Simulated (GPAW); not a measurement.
# Calculated records

## Ballistic transport through an Os chain with two Cl atoms in line, cheap and dear

The cell holds 16 atoms: 14 Os and 2 Cl. Its edges and angles: a = 9.000 Å, b = 9.000 Å, c = 35.627 Å, α = 90.0°, β = 90.0°, γ = 90.0°. Regions: left lead, 7 atoms (7 Os); channel, 2 atoms (2 Cl); right lead, 7 atoms (7 Os). Vacuum lies along a and b. The structure is stacked along c, and the current runs across the ab planes.

```yaml
method: GPAW LCAO, PAW setups; Landauer transmission from Green's functions with principal layers (ASE), zero bias (and 1 further level or step)
program: GPAW 26.7.0
settings_of_one_run: DZP basis, PBE, grid spacing 0.2 Å, smearing width 0.1 eV, energies (-2, 2, 0.05) eV, broadening 0.0001 eV, 1×1×2 SCF mesh, 10 k-points along the leads, period 11.4 Å, temperature 77 K, bias (0.1, 0.2, 0.5, 1, 1.5, 2) V
cost: 6 runs, 10 min in all on 1 thread of Arm Neoverse V2, shared host (the runs of this entry)
notes: This run has no spin polarisation, although Os can carry a moment. The geometry was built from estimated bond lengths and not relaxed, so the numbers describe this model structure. The run had no spin polarisation, so a magnetic state, which chains and small molecules with open shells often have, wasn’t tested. Spin-orbit coupling is left out, which matters for the heavy atoms here. The currents use the zero-bias T(E) throughout, which holds only while the bias is small against the distance to the nearest feature.
conductance: 1.73 G₀
transmission_at_the_fermi_level_mean_of_the_spins: 1.73
thermopower: about 0 (under 1.5 μV/K)
```

In the dzp basis the junction conducts 1.73 G₀ at 77 K, with T = 1.73 a spin at the Fermi level; the szp basis reaches that conductance within 10 %. At the Fermi level the three most open eigenchannels pass 0.91, 0.41 and 0.41.

[Logs are printed without paths, hosts, clocks, repeated set-up lines and the standing remarks that a program may print on its own settings, such as how far it seeks lower states.]

[Hosts, paths, dates, database ids (printed as entryN), source tags and the programs' standing remarks are cut or masked in the printed files.]
